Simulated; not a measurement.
# Simulated STM of Au(110)-(3x1)-Na surface alloy

What would an STM show on Au(110)-(3x1)-Na surface alloy at several biases?

Calculated with an electronic-structure code; plane-wave DFT, r2SCAN, built-in PAW, in the first sound run; inputs show where later runs differ.

Report form: the programs' logs are mostly left out.

## 1. The starting structure

The cell holds 15 atoms: 14 Au and 1 Na. Cell: a = 4.080 Å, b = 8.655 Å, c = 23.550 Å, α = 90.0°, β = 90.0°, γ = 90.0°. Vacuum lies along c.

## 2. Relaxation

The structure is relaxed first, because levels and dipoles at a surface follow the positions of the outer atoms.

Input file input.yaml:

```yaml
crystal:
  lattice:
    - [4.08, 0.0, 0.0]
    - [0.0, 8.6549870017, 0.0]
    - [0.0, 0.0, 23.5499913345]
  atoms:
    - { symbol: Au, position: [0.0, 0.0, 0.3609343154] }
    - { symbol: Au, position: [0.0, 0.33333333, 0.3609343154] }
    - { symbol: Au, position: [0.0, 0.66666667, 0.3609343154] }
    - { symbol: Au, position: [0.5, 0.16666667, 0.4221868999] }
    - { symbol: Au, position: [0.5, 0.5, 0.4221868999] }
    - { symbol: Au, position: [0.5, 0.83333333, 0.4221868999] }
    - { symbol: Au, position: [0.0, 0.0, 0.4834394844] }
    - { symbol: Au, position: [0.0, 0.33333333, 0.4834394844] }
    - { symbol: Au, position: [0.0, 0.66666667, 0.4834394844] }
    - { symbol: Au, position: [0.5, 0.16666667, 0.5446920688] }
    - { symbol: Au, position: [0.5, 0.5, 0.5446920688] }
    - { symbol: Au, position: [0.5, 0.83333333, 0.5446920688] }
    - { symbol: Au, position: [0.0, 0.0, 0.6059446533] }
    - { symbol: Au, position: [0.0, 0.33333333, 0.6059446533] }
    - { symbol: Na, position: [0.0, 0.66666667, 0.6390656846] }
kpoints:
  mp_grid: { grid: [7, 4, 1] }
hamiltonian:
  xc: r2scan
scf:
  occupations: { method: fermi_dirac, width: 0.1 }
  convergence: { dr2_threshold: 1.0e-08 }
efield:
  axis: 3
  dipole_correction: true
  ramp_position: 0.97
  ramp_width: 0.06
relax:
  f_tol: 0.015
  max_steps: 90
  constraints: [{ sites: [0, 1, 2, 3, 4, 5] }]
output:
  write_potential: true
  write_density: true
  volumetric_format: npy
```

Run with:

```sh
$ dft run input.yaml --threads 4 --pin off --max-ram 12288MiB --backend cpu --events-out ev --progress --plain --runs-dir out
```

Run time: 4.2 min. Hardware: 4 threads of AMD EPYC 9R14 (Zen 4), shared host; peak memory 5.3 GiB; 16 min of CPU time.

The steps of the relaxation:

```
step  energy less that of the first step (eV)  largest force component (eV/Å)
   1                                   0.0000                          0.7561
   2                                  -0.2931                          0.3213
   3                                  -0.3370                          0.0599
   4                                  -0.3396                          0.0198
   5                                  -0.3398                          0.0084
```

Forces are held to the 4 operations that the run works with; a distortion that breaks them can't arise in this run.

The atoms that moved most (Å):

```
atom     dx      dy      dz  length
Au11  0.000   0.041   0.233   0.237
Au12  0.000  -0.041   0.233   0.237
 Au9  0.000   0.000   0.199   0.199
Na15  0.000   0.000  -0.198   0.198
Au10  0.000   0.000   0.099   0.099
Au13  0.000   0.023  -0.061   0.065
Au14  0.000  -0.023  -0.061   0.065
 Au8  0.000   0.021  -0.010   0.023
```

Numbers from this step:

```
energy at zero smearing        : -185774.3683 eV
work function, upper face      : 3.538 eV
work function, lower face      : 4.973 eV
dipole along the normal        : 0.2801 e·Å
step between the vacuum levels : -1.435 eV
```

The relaxation took 5 steps and lowered the energy by 0.34 eV; the largest force on the free atoms ends at 0.0084 eV/Å.

The work function of the upper face is 3.54 eV.

## 3. Band densities for the images

This step: plane-wave DFT, r2SCAN, built-in PAW; Tersoff-Hamann images.

In the Tersoff-Hamann model the current follows the density of the states between the Fermi level and the bias, at the tip's place. That density is a faint tail, so the mesh is dense, empty bands are added and converged tightly, and narrow windows give the spectrum.

Input file input.yaml:

```yaml
crystal:
  lattice:
    - [4.08, 0.0, 0.0]
    - [0.0, 8.6549870017, 0.0]
    - [0.0, 0.0, 23.5499913345]
  atoms:
    - { symbol: Au, position: [0.0, 1.7e-09, 0.3609343154] }
    - { symbol: Au, position: [0.0, 0.3333333317, 0.3609343154] }
    - { symbol: Au, position: [0.0, 0.6666666667, 0.3609343154] }
    - { symbol: Au, position: [0.5, 0.1666666667, 0.4221868999] }
    - { symbol: Au, position: [0.5, 0.5000000017, 0.4221868999] }
    - { symbol: Au, position: [0.5, 0.8333333317, 0.4221868999] }
    - { symbol: Au, position: [0.0, -0.002441821, 0.4830258598] }
    - { symbol: Au, position: [0.0, 0.3357751544, 0.4830258598] }
    - { symbol: Au, position: [0.0, 0.6666666667, 0.4918740865] }
    - { symbol: Au, position: [0.5, 0.1666666667, 0.5488996043] }
    - { symbol: Au, position: [0.5, 0.504778031, 0.5546001493] }
    - { symbol: Au, position: [0.5, 0.8285553023, 0.5546001493] }
    - { symbol: Au, position: [0.0, 0.0026923112, 0.6033673129] }
    - { symbol: Au, position: [0.0, 0.3306410221, 0.6033673129] }
    - { symbol: Na, position: [0.0, 0.6666666667, 0.6306716185] }
kpoints:
  mp_grid: { grid: [14, 8, 1] }
hamiltonian:
  xc: r2scan
scf:
  occupations: { method: fermi_dirac, width: 0.05 }
  convergence: { dr2_threshold: 1.0e-09 }
  n_extra_bands: 30
efield:
  axis: 3
  dipole_correction: true
  ramp_position: 0.97
  ramp_width: 0.06
output:
  band_densities:
    - { e_range: [-0.3, 0] }
    - { e_range: [-1.0, 0] }
    - { e_range: [-2.0, 0] }
    - { e_range: [0, 0.3] }
    - { e_range: [0, 1.0] }
    - { e_range: [0, 2.0] }
    - { e_range: [-2.0, -1.8] }
    - { e_range: [-1.8, -1.6] }
    - { e_range: [-1.6, -1.4] }
    - { e_range: [-1.4, -1.2] }
    - { e_range: [-1.2, -1.0] }
    - { e_range: [-1.0, -0.8] }
    - { e_range: [-0.8, -0.6] }
    - { e_range: [-0.6, -0.4] }
    - { e_range: [-0.4, -0.2] }
    - { e_range: [-0.2, 0.0] }
    - { e_range: [0.0, 0.2] }
    - { e_range: [0.2, 0.4] }
    - { e_range: [0.4, 0.6] }
    - { e_range: [0.6, 0.8] }
    - { e_range: [0.8, 1.0] }
    - { e_range: [1.0, 1.2] }
    - { e_range: [1.2, 1.4] }
    - { e_range: [1.4, 1.6] }
    - { e_range: [1.6, 1.8] }
    - { e_range: [1.8, 2.0] }
  band_residual_tolerance: 0.0001
  dos: { projected: true, e_range: [-5, 4] }
  write_potential: true
  write_density: true
  volumetric_format: npy
```

Wall time 5.2 min (4 threads); peak memory 9.4 GiB; 20 min of CPU time.

This step gave:

| Property | Result |
| --- | --- |
| energy at zero smearing | -185774.3439 eV |
| work function, upper face | 3.534 eV |
| work function, lower face | 4.967 eV |
| dipole along the normal | 0.2796 e·Å |
| decay constant at -0.3 V | 1.157 Å⁻¹ |
| decay constant at -1 V | 1.156 Å⁻¹ |
| decay constant at -2 V | 1.157 Å⁻¹ |
| decay constant at +0.3 V | 1.131 Å⁻¹ |
| decay constant at +1 V | 0.8872 Å⁻¹ |
| decay constant at +2 V | 0.8393 Å⁻¹ |
| step between the vacuum levels | -1.433 eV |

Tip height over the top atom over a1 and a2. Constant current at the density 4.043e-06 e/Å^3, sample bias +0.3 V.

Ten even steps from '_' (3.25 Å) to '@' (3.63 Å):
```
@@@@@@@@%%%%####****++====----------====++****####%%%%@@@@@@
@@@@@@@@@@%%%%####****++++==========++++****####%%%%@@@@@@@@
@@@@@@@@@@%%%%%%####****++++++++++++++****####%%%%%%@@@@@@@@
@@@@@@@@%%%%%%######****++++++++++++++****######%%%%%%@@@@@@
%%%%%%%%%%########********++++++++++********########%%%%%%%%
##############**********************************############
************************************************************
************************************************************
########**********************************************######
%%##############************++++++************##############
%%%%%%%%%%%%######********++++++++++********######%%%%%%%%%%
@@@@@@@@@@%%%%######****++++++++++++++****######%%%%@@@@@@@@
@@@@@@@@@@%%%%####****++++++======++++++****####%%%%@@@@@@@@
@@@@@@@@@@%%%%####**++++======--======++++**####%%%%@@@@@@@@
@@@@@@%%%%%%##****++====------::------====++****##%%%%%%@@@@
%%%%%%######**++++==----::::......::::----==++++**######%%%%
######******++====--::::....______....::::--====++******####
********++++====--::::..______________..::::--====++++******
********++++====--::::..______________..::::--====++++******
######******++++==--::::....______....::::--==++++******####
%%%%%%######****++====--::::::..::::::--====++****######%%%%
@@@@@@%%%%%%####**++++==--------------==++++**####%%%%%%@@@@
```
Columns: a1 from 0 to 0.967; rows upwards: a2 from 0 to 0.984.

Tip height over the top atom over a1 and a2. Constant current at the density 3.397e-04 e/Å^3, sample bias +2 V.

Ten even steps from '0' (2.94 Å) to '9' (3.77 Å):
```
666666555444433333444455566666
777777666655555555555666677777
888877777766666666666777777888
888888888777777777777788888888
999999888888888888888888899999
999999999988888888888999999999
999999999999988888999999999999
999999999999999999999999999999
999999999999888888899999999999
999999998888888888888889999999
999988888887777777778888888999
888888877777766666777777888888
777777776666555555566667777777
777666665555444444455556666677
666655554443333333334445555666
555544443322221112222334444555
444443332211100000111223334444
333333222110000000001122233333
333333222110000000001122233333
444443332221110001112223334444
555544443332221112223334444555
666655554443333333334445555666
```
Columns: a1 from 0 to 0.967; rows upwards: a2 from 0 to 0.984.

Tip height over the top atom over a1 and a2. Constant current at the density 1.549e-05 e/Å^3, sample bias -1 V.

Ten even steps from '0' (3.29 Å) to '9' (3.62 Å):
```
999888777665555555556677788899
999999887776666666667778899999
999999888777666666677788899999
999988887777666666677778888999
888877777666666666666677777888
777666666655555555555666666677
666655555555555555555555555666
555555555555544444555555555555
666666655555555555555555666666
777777666666555555566666677777
888888777766666666666777788888
999998888777666666677788889999
999999888777666666677788899999
999998887766655555666778889999
888887776655444444455667778888
777766655443332223334455666777
555554443222111111122234445555
444443322110000000001122334444
444443332211000000011223334444
665555443322111111122334455556
777766655443333233334455666777
888887776655544444555667778888
```
Columns: a1 from 0 to 0.967; rows upwards: a2 from 0 to 0.984.

Tip height over the top atom over a1 and a2. Constant current at the density 3.146e-05 e/Å^3, sample bias -2 V.

Values in Å, 12 rows by 16 columns, each cell a mean:
```
3.61 3.60 3.58 3.56 3.54 3.51 3.49 3.47 3.47 3.48 3.50 3.52 3.55 3.57 3.59 3.60
3.60 3.59 3.58 3.56 3.54 3.52 3.50 3.48 3.48 3.49 3.51 3.53 3.55 3.57 3.59 3.60
3.54 3.54 3.53 3.51 3.50 3.48 3.46 3.46 3.45 3.46 3.47 3.49 3.50 3.52 3.53 3.54
3.49 3.48 3.47 3.46 3.45 3.44 3.43 3.42 3.42 3.42 3.43 3.44 3.46 3.47 3.48 3.48
3.49 3.48 3.48 3.46 3.45 3.44 3.43 3.42 3.42 3.42 3.43 3.44 3.46 3.47 3.48 3.49
3.55 3.54 3.53 3.52 3.50 3.48 3.47 3.46 3.46 3.46 3.47 3.49 3.51 3.52 3.54 3.54
3.60 3.60 3.58 3.56 3.54 3.52 3.50 3.49 3.48 3.49 3.51 3.53 3.55 3.57 3.59 3.60
3.60 3.59 3.58 3.56 3.53 3.51 3.48 3.47 3.46 3.47 3.49 3.52 3.55 3.57 3.59 3.60
3.55 3.55 3.53 3.51 3.48 3.45 3.42 3.41 3.40 3.41 3.44 3.46 3.49 3.52 3.54 3.55
3.51 3.50 3.48 3.46 3.43 3.40 3.37 3.35 3.35 3.36 3.38 3.41 3.44 3.47 3.49 3.50
3.52 3.51 3.50 3.47 3.44 3.41 3.39 3.37 3.37 3.38 3.40 3.43 3.46 3.48 3.50 3.52
3.58 3.57 3.56 3.53 3.51 3.48 3.45 3.44 3.43 3.44 3.46 3.49 3.52 3.54 3.56 3.58
```
Columns: a1 from 0 to 0.967; rows upwards: a2 from 0 to 0.984.

Density over a1 and a2. Constant height 3.5 Å over the top atom, sample bias +2 V.

Values in units of 1e-4 e/Å³, 12 rows by 16 columns, each cell a mean:
```
3.5 3.5 3.3 3.2 2.9 2.8 2.6 2.5 2.5 2.5 2.7 2.8 3.0 3.2 3.4 3.5
4.3 4.3 4.1 3.9 3.7 3.5 3.4 3.3 3.3 3.3 3.5 3.6 3.8 4.0 4.2 4.3
4.9 4.9 4.7 4.6 4.4 4.2 4.1 4.0 4.0 4.1 4.2 4.3 4.5 4.7 4.8 4.9
5.2 5.2 5.1 4.9 4.8 4.7 4.5 4.5 4.5 4.5 4.6 4.7 4.9 5.0 5.1 5.2
5.2 5.2 5.1 4.9 4.8 4.6 4.5 4.5 4.4 4.5 4.6 4.7 4.9 5.0 5.1 5.2
4.9 4.8 4.7 4.6 4.4 4.2 4.1 4.0 4.0 4.0 4.1 4.3 4.5 4.6 4.8 4.9
4.2 4.2 4.1 3.9 3.7 3.5 3.3 3.2 3.2 3.3 3.4 3.6 3.8 4.0 4.1 4.2
3.5 3.4 3.3 3.1 2.9 2.7 2.5 2.4 2.4 2.5 2.6 2.8 3.0 3.2 3.3 3.4
2.7 2.6 2.5 2.4 2.2 2.0 1.9 1.8 1.8 1.8 1.9 2.1 2.3 2.4 2.6 2.7
2.3 2.2 2.1 2.0 1.8 1.7 1.6 1.5 1.5 1.5 1.6 1.7 1.9 2.0 2.2 2.2
2.4 2.3 2.2 2.1 1.9 1.8 1.6 1.6 1.5 1.6 1.7 1.8 2.0 2.1 2.3 2.4
3.0 2.9 2.8 2.6 2.4 2.3 2.1 2.0 2.0 2.1 2.2 2.3 2.5 2.7 2.9 3.0
```
Columns: a1 from 0 to 0.967; rows upwards: a2 from 0 to 0.984.

Table of local density of states 4 A over the top atom by energy, zero at the Fermi level; values in e/(Å³ eV):

```
energy (eV)  mean over the cell  over Na (atom 15)  over Au (atom 13)
      -1.90              6.2e-7             4.6e-7             9.1e-7
      -1.70              5.7e-7             4.4e-7             8.2e-7
      -1.50              8.2e-6             8.7e-6             9.3e-6
      -1.30              8.4e-6             8.1e-6             9.9e-6
      -1.10              7.3e-6             6.2e-6             9.3e-6
      -0.90              5.0e-6             4.5e-6             6.0e-6
      -0.70              4.6e-6             5.6e-6             4.5e-6
      -0.50              4.6e-6             4.3e-6             5.3e-6
      -0.30              5.5e-6             6.1e-6             6.3e-6
      -0.10              4.9e-6             3.9e-6             6.1e-6
       0.10              5.2e-6             5.8e-6             6.5e-6
       0.30              4.4e-6             4.3e-6             5.2e-6
       0.50              2.0e-5             2.1e-5             2.4e-5
       0.70              9.1e-5             1.3e-4             7.9e-5
       0.90              6.0e-5             7.9e-5             6.0e-5
       1.10              9.2e-5             1.1e-4             9.8e-5
       1.30              6.0e-5             7.5e-5             6.9e-5
       1.50              1.4e-4             2.4e-4             1.0e-4
       1.70              7.8e-5             1.2e-4             6.9e-5
       1.90              1.9e-4             3.7e-4             1.3e-4
```

States from 0 to 0.3 eV. The planar mean of the window's density by height over the top atom:

```
height over the top atom (Å)  planar mean of the window's density (e/Å³)
                        1.50                                      3.0e-4
                        1.75                                      1.8e-4
                        2.00                                      1.1e-4
                        2.25                                      6.4e-5
                        2.50                                      3.7e-5
                        2.75                                      2.2e-5
                        3.00                                      1.2e-5
                        3.25                                      7.1e-6
                        3.50                                      4.0e-6
                        3.75                                      2.3e-6
                        4.00                                      1.3e-6
                        4.25                                      7.4e-7
                        4.50                                      4.2e-7
                        4.75                                      2.4e-7
                        5.00                                      1.3e-7
                        5.25                                      7.7e-8
                        5.50                                      4.4e-8
                        5.75                                      2.5e-8
                        6.00                                      1.4e-8
                        6.25                                      8.1e-9
                        6.50                                      4.6e-9
                        6.75                                      2.7e-9
                        7.00                                      1.5e-9
```

Projected DOS per atom over height of the atomic layer and energy from the Fermi level. Layers: Au3 Au3 Au3 Au3 Au2 Na from below.

Values in states/eV, 22 rows by 6 columns, each cell a mean:
```
0.09 0.16 0.24 0.14 0.09 0.17
0.11 0.14 0.17 0.11 0.10 0.41
0.11 0.14 0.13 0.12 0.08 0.43
0.15 0.14 0.11 0.14 0.12 0.23
0.19 0.20 0.17 0.20 0.17 0.30
0.20 0.20 0.19 0.20 0.18 0.23
0.25 0.23 0.20 0.23 0.25 0.21
0.32 0.28 0.24 0.27 0.28 0.22
0.26 0.24 0.21 0.23 0.25 0.12
0.26 0.24 0.24 0.22 0.25 0.10
0.29 0.22 0.27 0.21 0.25 0.11
0.27 0.23 0.26 0.21 0.26 0.10
0.39 0.21 0.33 0.21 0.39 0.14
0.43 0.31 0.38 0.31 0.48 0.11
2.15 1.86 1.64 1.15 1.30 0.03
3.69 2.33 1.96 1.94 2.92 0.04
3.02 2.06 1.65 2.34 2.87 0.09
2.90 1.98 2.20 2.50 3.00 0.08
2.83 1.51 2.29 1.77 2.61 0.10
2.64 1.92 2.15 2.31 2.22 0.09
2.19 2.03 2.14 1.96 2.20 0.04
1.91 2.56 1.88 2.73 2.24 0.05
```
Columns: height of the atomic layer (Å) from 8.5 to 14.9 (not evenly spaced); rows upwards: energy from the Fermi level (eV) from -4.97 to 3.92.

Band density in the cb plane at fractional x = 0.000, with atoms of Au and Na within 0.2 Å of it.

Ten steps, logarithmic in the rise over the least value, from '0' (0.00 × 1e-2 Å⁻³) to '9' (2.49 × 1e-2 Å⁻³), each cell a mean:
```
24676896533679976535788665421000000000000000
24566786533567876434677665421000000000000000
23456665433455555434566554321000000000000000
13455655433344544334455543321000000000000000
12445665433345555433444333211000000000000000
12455776433456775443332211110000000000000000
13455886433457986444322421110000000000000000
13456897423458996444323531100000000000000000
13455886433457986444322421110000000000000000
12455775433456775443332222110000000000000000
12445665433345555433444433211000000000000000
13455655433444444334455544321000000000000000
23456665433456655434566654321000000000000000
24566886533568876434677665421000000000000000
24676997534679976535798665421000000000000000
24676997533679976535798665421000000000000000
24566886433578865433587665421000000000000000
23456665433456654433466654321000000000000000
23455554433344444333445544321000000000000000
23455555433344444333455554321000000000000000
23556775433467654433466654321000000000000000
24566886433578865433687665421000000000000000
24676997634679976535898775421000000000000000
```
Columns run along c (16.0 Å, from fractional 0.28 to 0.96 of the cell), rows up along b (8.7 Å). Atoms in or near the plane, at fractional coordinates: Au at (0.36, 0.00), Au at (0.36, 0.33), Au at (0.36, 0.67), Au at (0.48, 0.00), Au at (0.48, 0.34), Au at (0.49, 0.67), Au at (0.60, 0.00), Au at (0.60, 0.33), Na at (0.63, 0.67).

Band density in the cb plane at fractional x = 0.000, with atoms of Au and Na within 0.2 Å of it.

Values in units of 1e-2 Å⁻³, 12 rows by 16 columns, each cell a mean:
```
0.6 2.3 4.5 0.6 3.0 5.1 0.8 3.0 2.5 1.0 0.1 0.0 0.0 0.0 0.0 0.0
0.4 1.3 1.3 0.4 0.8 1.1 0.5 1.1 1.3 0.6 0.1 0.0 0.0 0.0 0.0 0.0
0.4 1.4 1.7 0.4 0.9 1.8 0.6 0.5 0.5 0.2 0.1 0.0 0.0 0.0 0.0 0.0
0.6 2.1 5.1 0.5 1.9 6.5 1.0 0.3 0.5 0.1 0.0 0.0 0.0 0.0 0.0 0.0
0.5 1.9 4.0 0.5 1.7 5.1 0.9 0.3 0.4 0.1 0.0 0.0 0.0 0.0 0.0 0.0
0.3 1.2 1.3 0.4 0.7 1.2 0.6 0.6 0.7 0.3 0.1 0.0 0.0 0.0 0.0 0.0
0.4 1.5 1.7 0.5 1.1 1.7 0.6 1.3 1.5 0.7 0.1 0.0 0.0 0.0 0.0 0.0
0.7 2.8 6.0 0.7 4.0 6.2 0.9 4.2 3.3 1.1 0.1 0.0 0.0 0.0 0.0 0.0
0.6 2.4 4.5 0.6 3.6 4.1 0.6 2.8 2.9 0.9 0.1 0.0 0.0 0.0 0.0 0.0
0.4 1.2 1.2 0.4 0.8 0.8 0.4 0.6 1.1 0.5 0.1 0.0 0.0 0.0 0.0 0.0
0.4 1.4 1.7 0.4 1.2 1.3 0.4 0.8 1.4 0.5 0.1 0.0 0.0 0.0 0.0 0.0
0.7 2.9 5.9 0.7 4.5 5.4 0.8 4.2 3.6 1.1 0.1 0.0 0.0 0.0 0.0 0.0
```
Columns run along c (16.0 Å, from fractional 0.28 to 0.96 of the cell), rows up along b (8.7 Å). Atoms in or near the plane, at fractional coordinates: Au at (0.36, 0.00), Au at (0.36, 0.33), Au at (0.36, 0.67), Au at (0.48, 0.00), Au at (0.48, 0.34), Au at (0.49, 0.67), Au at (0.60, 0.00), Au at (0.60, 0.33), Na at (0.63, 0.67).

Band density in the cb plane at fractional x = 0.000, with atoms of Au and Na within 0.2 Å of it.

Values in Å⁻³, 12 rows by 16 columns, each cell a mean:
```
0.02 0.10 0.24 0.02 0.14 0.20 0.02 0.12 0.08 0.03 0.00 0.00 0.00 0.00 0.00 0.00
0.01 0.03 0.04 0.01 0.02 0.03 0.01 0.02 0.03 0.01 0.00 0.00 0.00 0.00 0.00 0.00
0.01 0.04 0.07 0.01 0.02 0.05 0.01 0.01 0.01 0.00 0.00 0.00 0.00 0.00 0.00 0.00
0.01 0.08 0.24 0.02 0.07 0.22 0.03 0.01 0.01 0.00 0.00 0.00 0.00 0.00 0.00 0.00
0.01 0.07 0.20 0.01 0.06 0.18 0.02 0.01 0.01 0.00 0.00 0.00 0.00 0.00 0.00 0.00
0.01 0.03 0.04 0.01 0.02 0.03 0.01 0.01 0.01 0.01 0.00 0.00 0.00 0.00 0.00 0.00
0.01 0.04 0.08 0.01 0.04 0.06 0.01 0.03 0.04 0.02 0.00 0.00 0.00 0.00 0.00 0.00
0.02 0.14 0.29 0.03 0.20 0.27 0.03 0.16 0.12 0.03 0.00 0.00 0.00 0.00 0.00 0.00
0.02 0.10 0.24 0.02 0.14 0.18 0.02 0.10 0.11 0.03 0.00 0.00 0.00 0.00 0.00 0.00
0.01 0.03 0.04 0.01 0.02 0.02 0.01 0.01 0.02 0.01 0.00 0.00 0.00 0.00 0.00 0.00
0.01 0.04 0.08 0.01 0.04 0.05 0.01 0.02 0.04 0.01 0.00 0.00 0.00 0.00 0.00 0.00
0.02 0.14 0.29 0.03 0.20 0.25 0.02 0.16 0.14 0.03 0.00 0.00 0.00 0.00 0.00 0.00
```
Columns run along c (16.0 Å, from fractional 0.28 to 0.96 of the cell), rows up along b (8.7 Å). Atoms in or near the plane, at fractional coordinates: Au at (0.36, 0.00), Au at (0.36, 0.33), Au at (0.36, 0.67), Au at (0.48, 0.00), Au at (0.48, 0.34), Au at (0.49, 0.67), Au at (0.60, 0.00), Au at (0.60, 0.33), Na at (0.63, 0.67).

By hand: a state at energy E under a flat barrier decays with κ = 0.512 √(barrier in eV) Å⁻¹. For the window at +0.3 V the mean barrier is 3.53 − (+0.15) = 3.38 eV, so κ = 0.94 Å⁻¹ for states at the zone centre; the fit gives 1.13 Å⁻¹. It is larger, as for states with momentum along the surface, which decay faster.

Over the biases and setpoints the corrugation runs from 0.27 to 0.84 Å.

(Part 1 of 2 ends here.)

[Logs are printed without paths, hosts, clocks, repeated set-up lines and the standing remarks that a program may print on its own settings, such as how far it seeks lower states.]

[Hosts, paths, dates, database ids (printed as entryN), source tags and the programs' standing remarks are cut or masked in the printed files.]
